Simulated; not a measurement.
Computed results, one entry a study.

```
RhCl4, from a guessed structure to a relaxed one
1.0
     3.98747   -4.41764    0.00000
     3.98747    4.41764    0.00000
     0.00000    0.00000    3.39944
Rh Cl
1 4
Direct
  0.00000 0.00000 0.00000
  0.71470 0.71470 0.00000
  0.28530 0.28530 0.00000
  0.18331 0.81669 0.50000
  0.81669 0.18331 0.50000
# method: DFT, r2SCAN, plane-wave PAW, files of the set soft_1, scalar-relativistic, no spin, cell and ions relaxed at zero pressure; PAW set soft_1 (and 1 further level or step)
# program: unnamed code
# settings of one run: cutoff 500 eV, 5×5×8 k-mesh, Fermi-Dirac occupations, smearing width 0.05 eV, PAW set soft 1
# cost: 2 runs, 56 s in all on 4 threads of Arm Neoverse V2, shared host (the runs of this entry)
# notes: This run has no spin polarisation although its electron count is odd. Bands cross the Fermi level, so it is a metal or semimetal at this level. The electron count is odd, which forces that without spin polarisation or a larger cell. The runs have no spin, and magnetism wasn’t tested.
# space group, relaxed: Cmmm
# conventional cell: a = 7.975, b = 8.835, c = 3.399 Å; α = 90.0°, β = 90.0°, γ = 90.0°
# volume per atom: 23.95 Å³ (guess 21.69)
```

[Logs are printed without paths, hosts, clocks, repeated set-up lines and the standing remarks that a program may print on its own settings, such as how far it seeks lower states.]

[Hosts, paths, dates, database ids (printed as entryN), source tags and the programs' standing remarks are cut or masked in the printed files.]
